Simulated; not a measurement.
**From HSE06 to G0W0: Ge2WN4 (MoSi2N4-type monolayer)**

Aim: the quasiparticle gap of Ge2WN4 (MoSi2N4-type monolayer), starting from HSE06.

Calculated with the unnamed code; HSE06, then G0W0 on it, plane waves, PAW.

## Step 1: The starting structure

The cell holds 7 atoms: 1 W, 4 N and 2 Ge. Cell: a = 3.023 Å, b = 3.023 Å, c = 38.000 Å, α = 90.0°, β = 90.0°, γ = 120.0°. Vacuum lies along c.

The structure was relaxed with PBE. The runs that relaxed it are not among those shown. Spin-orbit coupling is left out unless a step names it. The Coulomb interaction is cut off across the vacuum.

## Step 2: The starting point: HSE06

HSE06 mixes in a quarter of exact exchange at short range. Exchange couples all pairs of k points, which makes a full band path dear, so levels are read on the mesh and at chosen points.

This step: DFT, HSE06, plane waves, PAW; PAW set soft_1.

Contents of input.yaml:

```yaml
crystal:
  lattice:
    - [3.0225679901, 0.0, 0.0]
    - [-1.511283995, 2.6176206641, 0.0]
    - [0.0, 0.0, 38.0]
  atoms:
    - { symbol: W, position: [0.0, 0.0, 0.5] }
    - { symbol: "N", position: [0.3333333333, 0.6666666667, 0.5320268673] }
    - { symbol: "N", position: [0.3333333333, 0.6666666667, 0.4679731327] }
    - { symbol: Ge, position: [0.3333333333, 0.6666666667, 0.5814330809] }
    - { symbol: Ge, position: [0.3333333333, 0.6666666667, 0.4185669191] }
    - { symbol: "N", position: [0.6666666667, 0.3333333333, 0.5976206751] }
    - { symbol: "N", position: [0.6666666667, 0.3333333333, 0.4023793249] }
  periodic: [true, true, false]
kpoints:
  mp_grid: { grid: [6, 6, 1] }
  band_path:
    path:
      - [0.0, 0.0, 0.0]
      - [0.5, 0.0, 0.0]
      - [0.3333333333, 0.3333333333, 0.0]
      - [0.0333333333, 0.0333333333, 0.0]
    npoints: 1
hamiltonian:
  xc: hse06
  pseudopotentials: { kind: paw, paw: { folder: soft_1 } }
scf:
  occupations: { method: fixed }
  n_extra_bands: 6
  convergence: { dr2_threshold: 1.0e-10 }
output:
  eigenvalues: true
  write_density: true
  write_potential: true
  elf: true
  volumetric_format: npy
```

On the command line:

```
$ dft run input.yaml --threads 4 --pin off --max-ram 17510MiB --backend cpu --events-out ev --progress --plain --runs-dir out
```

Numbers of over 12 decimals in the logs are rounded to 6 here.

The log of the run:

```text
scf.n_extra_bands = 6 over 31 filled bands (N_el = 62.0): the run solves 37 bands
Engine: dft, aarch64-unknown-linux-gnu
Pseudopotentials: kind: paw
Pseudopotential: W, paw, valence charge 14, recommended cutoff 420 eV (normal), soft_1/W.paw
Pseudopotential: N, paw, valence charge 5, recommended cutoff 420 eV (normal), soft_1/N.paw
Pseudopotential: Ge, paw, valence charge 14, recommended cutoff 420 eV (normal), soft_1/Ge.paw
Functional definition: HSE06
  parameter a = 0.25
  parameter omega = 0.11/bohr
  exchange = pbe_x - a*pbe_x_sr(omega) + a*exact_x_sr(omega)
  correlation = pbe_c
davidson cushion auto → on  (no smearing: the cushion is to keep the highest requested band from converging to the state above it; pin scf.eigensolver.cushion to override)
Crystal: 7 atoms, lattice volume = 300.654 Å³
Basis set: ecut = 420 eV, 5767 PW (Γ)
Bands: 37, of which v1, the nominal top of the filled ones, is band 31 counted from 1 (30 counted from 0)
Symmetry: 12 space group operations
Space group: P-6m2 (ITA 187), of the structure as read, at distance tolerance 6.7e-5 Å
k-points: 7 of 36 (time reversal used)
Non-local potential: W, projectors of the file, l = 0: 3, l = 1: 2, l = 2: 2, l = 3: 1
Non-local potential: N, projectors of the file, l = 0: 2, l = 1: 2, l = 2: 1
Non-local potential: Ge, projectors of the file, l = 0: 2, l = 1: 2, l = 2: 3, l = 3: 1
PAW form: soft (Blöchl's): semilocal exchange-correlation on the pseudo side does not see the compensation charge
PAW frozen core: W, regenerated for the run's functional, and the local potential with it (the file was generated under x = pbe(κ = 0.804, μ = 0.219515), c = pbe(β = 0.066725))
PAW frozen core: N, regenerated for the run's functional, and the local potential with it (the file was generated under x = pbe(κ = 0.804, μ = 0.219515), c = pbe(β = 0.066725))
PAW frozen core: Ge, regenerated for the run's functional, and the local potential with it (the file was generated under x = pbe(κ = 0.804, μ = 0.219515), c = pbe(β = 0.066725))
PAW one-centre angular grid: W, 590 points (default); XC on 64 Gauss nodes
PAW one-centre angular grid: N, 110 points (default); XC on 64 Gauss nodes
PAW one-centre angular grid: Ge, 590 points (default); XC on 64 Gauss nodes
Initial density: superposition of atomic densities (neutral atoms: chi_scale 0, normalization atom)
Initial wavefunctions: pseudopotential atomic-orbital guess
Functional: x = pbe(κ = 0.804, μ = 0.219515), c = pbe(β = 0.066725), warm-up for x = pbe(κ = 0.804, μ = 0.219515) + 0.25 (exact − pbe) at short range (hse, ω = 0.207870 Å⁻¹), c = pbe(β = 0.066725); HSE06 as pw.x's `hse` composes it (authors' and Libxc's form: `xc: wpbeh`)
iter 1 solved again at ethr=4.34e-2 eV; its pass at ethr=1.00e-1 eV (dr2=2.69e1 eV) is discarded
SCF iter   1: F=—  HF=-20520.435670 eV  |F-HF|=—  |Δ(HF+E_count)|=         —  Δρ=8.85e-2  dr2=2.68e1  ethr=4.34e-2  ⟨swp⟩=2.0  Hψ=1382  notcnv=0
preconditioner: auto → none  [insulator: Δε(μ)=1.370 eV  Ē_g=17.778 eV  n_scr=24 (ndim 8)  ℏωp=15.7 eV  f_vac=0.715]
SCF iter   2: F=—  HF=-20517.233160 eV  |F-HF|=—  |Δ(HF+E_count)|=    3.20e0  Δρ=7.31e-2  dr2=2.57e1  ethr=4.32e-2  ⟨swp⟩=3.7  Hψ=715  notcnv=0
SCF iter   3: F=—  HF=-20514.535881 eV  |F-HF|=—  |Δ(HF+E_count)|=    2.70e0  Δρ=2.56e-2  dr2=9.57e0  ethr=4.15e-2  ⟨swp⟩=3.3  Hψ=635  notcnv=0
iter 4 solved again at ethr=9.15e-4 eV; its pass at ethr=1.54e-2 eV (dr2=5.67e-1 eV) is discarded
SCF iter   4: F=—  HF=-20513.444492 eV  |F-HF|=—  |Δ(HF+E_count)|=    1.09e0  Δρ=1.49e-2  dr2=5.43e-1  ethr=9.15e-4  ⟨swp⟩=3.7  Hψ=1204  notcnv=0
SCF iter   5: F=—  HF=-20513.414939 eV  |F-HF|=—  |Δ(HF+E_count)|=   2.96e-2  Δρ=7.67e-3  dr2=1.52e-1  ethr=8.76e-4  ⟨swp⟩=3.0  Hψ=628  notcnv=0
SCF iter   6: F=—  HF=-20513.404003 eV  |F-HF|=—  |Δ(HF+E_count)|=   1.09e-2  Δρ=2.23e-3  dr2=2.57e-2  ethr=2.45e-4  ⟨swp⟩=3.6  Hψ=627  notcnv=0
SCF iter   7: F=—  HF=-20513.398530 eV  |F-HF|=—  |Δ(HF+E_count)|=   5.47e-3  Δρ=8.46e-4  dr2=2.98e-3  ethr=4.14e-5  ⟨swp⟩=3.1  Hψ=618  notcnv=0  defer=1
SCF iter   8: F=—  HF=-20513.397925 eV  |F-HF|=—  |Δ(HF+E_count)|=   6.06e-4  Δρ=3.07e-4  dr2=4.14e-4  ethr=4.81e-6  ⟨swp⟩=4.1  Hψ=766  notcnv=0
[...]
SCF 1 stopped early in 10 iterations: F = -20513.397818 eV  dr2 = 2.55e-6
  greatest PAW one-centre occupation: 0.999 electrons in one spin orbital (limit 2), on the W atom at site 0 (counted from 0), in its partial waves of l = 0
Initial density: handed on by an earlier stage of this run
Initial wavefunctions: those handed on with the density
Functional: x = pbe(κ = 0.804, μ = 0.219515) + 0.25 (exact − pbe) at short range (hse, ω = 0.207870 Å⁻¹), c = pbe(β = 0.066725); HSE06 as pw.x's `hse` composes it (authors' and Libxc's form: `xc: wpbeh`)
Exchange kernel: α = 0.2500, screened, ω = 0.2079 Å⁻¹, Wigner–Seitz truncation, v(0) = 1042.9523 eV·Å³, q-mesh 6×6×1, nearest image of the exchange supercell L = 18.14 Å, pair-density grid 15×15×180, without the augmentation charges, whose exchange is taken in its separable form by FFT convolution over the k-point mesh (sized by the pseudopotential files, 18×18×256 at the most), smooth part of the exact exchange by density-matrix convolution
Frozen-core exchange: fock
[...]
preconditioner: auto → none  [insulator: Δε(μ)=1.686 eV  Ē_g=20.646 eV  n_scr=24 (ndim 8)  ℏωp=15.7 eV  f_vac=0.724]
[...]
SCF 2 stopped early in 6 iterations: F = -20515.649748 eV  dr2 = 8.05e-6
  greatest PAW one-centre occupation: 1.000 electrons in one spin orbital (limit 2), on the W atom at site 0 (counted from 0), in its partial waves of l = 0
hybrid outer 1: dexx = +2.907e-2 eV, tail = 1.64e-4 eV
Exchange kernel: α = 0.2500, screened, ω = 0.2079 Å⁻¹, Wigner–Seitz truncation, v(0) = 1042.9523 eV·Å³, q-mesh 6×6×1, nearest image of the exchange supercell L = 18.14 Å, pair-density grid 15×15×180, without the augmentation charges, whose exchange is taken in its separable form by FFT convolution over the k-point mesh (sized by the pseudopotential files, 18×18×256 at the most), smooth part of the exact exchange by density-matrix convolution
Frozen-core exchange: fock
[...]
preconditioner: auto → none  [insulator: Δε(μ)=1.638 eV  Ē_g=20.519 eV  n_scr=24 (ndim 8)  ℏωp=15.7 eV  f_vac=0.724]
SCF iter   2: F=—  HF=-20515.649635 eV  |F-HF|=—  |Δ(HF+E_count)|=   2.02e-6  Δρ=1.44e-5  dr2=5.68e-7  ethr=3.65e-9  ⟨swp⟩=5.1  Hψ=1036  notcnv=0
SCF iter   3: F=—  HF=-20515.649635 eV  |F-HF|=—  |Δ(HF+E_count)|=   1.86e-7  Δρ=4.66e-6  dr2=2.90e-7  ethr=6.47e-10  ⟨swp⟩=3.9  Hψ=776  notcnv=0
SCF iter   4: F=—  HF=-20515.649636 eV  |F-HF|=—  |Δ(HF+E_count)|=   1.39e-6  Δρ=4.82e-6  dr2=7.68e-8  ethr=1.79e-10  ⟨swp⟩=6.1  Hψ=960  notcnv=0  defer=3
SCF iter   5: F=—  HF=-20515.649636 eV  |F-HF|=—  |Δ(HF+E_count)|=   2.70e-8  Δρ=1.58e-6  dr2=2.70e-8  ethr=1.13e-10  ⟨swp⟩=4.0  Hψ=718  notcnv=0
SCF iter   6: F=—  HF=-20515.649636 eV  |F-HF|=—  |Δ(HF+E_count)|=   3.69e-9  Δρ=1.15e-6  dr2=1.65e-8  ethr=3.29e-11  ⟨swp⟩=4.1  Hψ=699  notcnv=0
SCF iter   7: F=—  HF=-20515.649636 eV  |F-HF|=—  |Δ(HF+E_count)|=   4.11e-8  Δρ=1.13e-6  dr2=4.04e-9  ethr=1.72e-11  ⟨swp⟩=5.6  Hψ=820  notcnv=0  defer=8
iter 8 solved again at ethr=1.00e-12 eV; its pass at ethr=5.64e-12 eV (dr2=1.37e-10 eV) is discarded
SCF iter   8: F=—  HF=-20515.649636 eV  |F-HF|=—  |Δ(HF+E_count)|=   1.16e-9  Δρ=3.24e-7  dr2=5.31e-10  ethr=1.55e-12 (applied; sched 1.00e-12)  ⟨swp⟩=2.1  Hψ=1277  notcnv=0
SCF iter   9: F=—  HF=-20515.649636 eV  |F-HF|=—  |Δ(HF+E_count)|=   2.66e-9  Δρ=3.33e-7  dr2=4.95e-10  ethr=2.26e-12 (applied; sched 1.00e-12)  ⟨swp⟩=7.1  Hψ=759  notcnv=0
SCF iter  10: F=-20515.649636 eV  HF=-20515.649636 eV  |F-HF|=8.73e-11  |Δ(HF+E_count)|=  9.46e-11  Δρ=3.46e-8  dr2=1.83e-11  ethr=1.70e-12 (applied; sched 1.00e-12)  ⟨swp⟩=3.0  Hψ=611  notcnv=0
SCF 3 converged in 10 iterations: F = -20515.649636 eV  dr2 = 1.83e-11
hybrid outer 2: dexx = +1.743e-6 eV, tail = 3.67e-8 eV, Δε = 3.23e-3 eV (about 7.36e-5 eV left of the loop's levels)
the search or the solves at the SCF's close seem to have found levels that the self-consistency loop had missed (the run counts 1). By its estimate they hold under 1e-12 electrons; where the run keeps them, the occupations were computed again with them
NSCF: frozen V_eff on 4 k-points
WARN: The output density's exchange-correlation potential varies sharply where the density is thin. Do not read a vacuum level from v_tot or v_xc, or from such a field of the output density. On a cell that repeats whose density bears no net charge and no dipole along the vacuum's axis use v_es (v_loc + v_h of the components); under efield.dipole_correction with no amplitude use v_es + v_field, which holds any externa [...]
hybrid SCF converged: 2 outer / 16 inner (+10 warm-up), last move |dexx| = 1.74e-6 eV, tail = 3.67e-8 eV
Stability not checked: this state was not tested for a lower state beside it, because the functional holds exact exchange (a hybrid, or Hartree-Fock), whose exchange loop this test does not read (fock_operator; see scf.lower_state_search)
Free energy (F): -20515.649636 eV
Frozen-core exchange: fock
Harris-Foulkes:  -20515.649636 eV  (|F-HF|=8.73e-11)
Internal energy: -20515.649636 eV  (E = F + TS)
E sigma→0 (E₀):  -20515.649636 eV
Fermi energy:    -5.678467 eV
--- Per-component energies (eV) ---
  E_band       = -1627.035797
  E_kinetic    = 1115.806715
  E_local      = -289208.939831  (includes V_loc(G=0)·N_el)
  E_nonlocal   = 557.576206
  E_hartree    = 143776.516878
  E_xc         = -517.212324
  E_vxc        = -525.679575  (∫ρ·V_xc dr)
  E_exx        = -204.371625  (= α·E_x^exact, valence–valence)
  E_paw        = -13050.729338  (= ΣΔE_a)
  E_vpaw       = -710.093054  (= ΣTr[D̂ρ^β])
  E_aug_tail   = 0.003534  (compensation charges beyond the density's cutoff)
  E_ewald      = 137019.442809
  E_core_change = -3.742660  (= ΣΔE_core)
  E_smearing   = -0.000000  (= −TS)
  E_closure    = 0.000000  (closes the sum)
  Σ components = -20515.649636   (vs F -20515.649636, Δ=-2.18e-11)
--- Band table (eV; the first three rows and the last of 7) ---
  k-point 0: bands = [... 27 lower, -9.0116, -9.0116, -8.3331, -5.6785, -3.0714, -2.9729, -2.0388, -2.0388, ... 2 higher]
  k-point 1: bands = [... 27 lower, -9.6006, -9.4669, -8.2753, -6.2448, -2.9034, -2.2824, -2.1053, -1.2065, ... 2 higher]
  k-point 2: bands = [... 27 lower, -9.6452, -9.3091, -8.5317, -7.2347, -2.4017, -2.1814, -1.9916, -1.3780, ... 2 higher]
  k-point 6: bands = [... 27 lower, -9.5303, -9.1539, -8.9525, -6.3404, -4.0403, -1.2075, -0.2017, 0.2079, ... 2 higher]
  the weakly bound empty levels are not read free of the cell's end (exact_exchange)
```

Wall time 1.7 min (4 threads of Arm Neoverse V1, shared host); peak memory 4.2 GiB.

In the SCF lines HF is the Harris–Foulkes energy and dr2 the Hartree energy of the density residual, in eV; the loop may stop once dr2 is under the threshold and the program's other checks hold. Hψ counts applications of the Hamiltonian.

Numbers from this step:

| Property | Result |
| --- | --- |
| gap | 1.638 eV |
| valence top at | Γ |
| conduction bottom at | K |
| least direct gap | 2.300 eV |
| cell height | 38 Å |
| thickness between outer atoms | 7.419 Å |
| ionisation potential (top face) | 5.678 eV |
| electron affinity (top face) | 4.040 eV |
| exact-exchange fraction | 0.25 |

The gap is indirect, with the least direct gap 0.66 eV higher.

ELF in the ca plane at fractional y = 0.667, with atoms of N and Ge within 0.2 Å of it. It is the smooth field of the valence electrons, not physical close to the nuclei.

Ten even steps from '0' (0.00) to '9' (0.82), each cell a mean:
```
00000000000000000135777641012214521210135777
00000000000000000135777641011114521110035777
00000000000000000023566532257632225763234666
00000000000000000001343233699973169998432343
00000000000000000000131214894684277479522122
00000000000000000000131214893584277379512122
00000000000000000001233224799983169998432233
00000000000000000013566432367742236864234565
```
Columns run along c (16.0 Å, from fractional 0.20 to 0.62 of the cell), rows up along a (3.0 Å). Atoms in or near the plane, at fractional coordinates: N at (0.53, 0.33), N at (0.47, 0.33), Ge at (0.58, 0.33), Ge at (0.42, 0.33).

Valence density in the ca plane at fractional y = 0.667, with atoms of N and Ge within 0.2 Å of it. It is the smooth field of the valence electrons, not physical close to the nuclei.

Ten steps, logarithmic in the rise over the least value, from '0' (0 e/Å³) to '9' (24 e/Å³), each cell a mean:
```
00000000000012221100111332111001122210000000
00000000000012221100111332110001122210000000
00000000000011222111222222221111222110000000
00000000000001354223443212344222553100000000
00000000000002699534554212455435995100000000
00000000000002699534554212455436995200000000
00000000000001355323443212344323553100000000
00000000000011222111222222222111222110000000
```
Columns run along c (16.0 Å, from fractional 0.27 to 0.69 of the cell), rows up along a (3.0 Å). Atoms in or near the plane, at fractional coordinates: N at (0.53, 0.33), N at (0.47, 0.33), Ge at (0.58, 0.33), Ge at (0.42, 0.33).

(Continued in part 2 of 2.)

[Paths, hosts, dates, memory and timing lines, banners, echoed tables and standing remarks are left out of the program output.]

[Logs are printed without paths, hosts, clocks, repeated set-up lines and the standing remarks that a program may print on its own settings, such as how far it seeks lower states.]

[Runs of the session that timed out or met a known fault of the program may be left out.]

[Cells called generated may have been cut or substituted from an entry of the Crystallography Open Database or the Materials Project.]

[Hosts, paths, dates, database ids (printed as entryN), source tags and the programs' standing remarks are cut or masked in the printed files.]
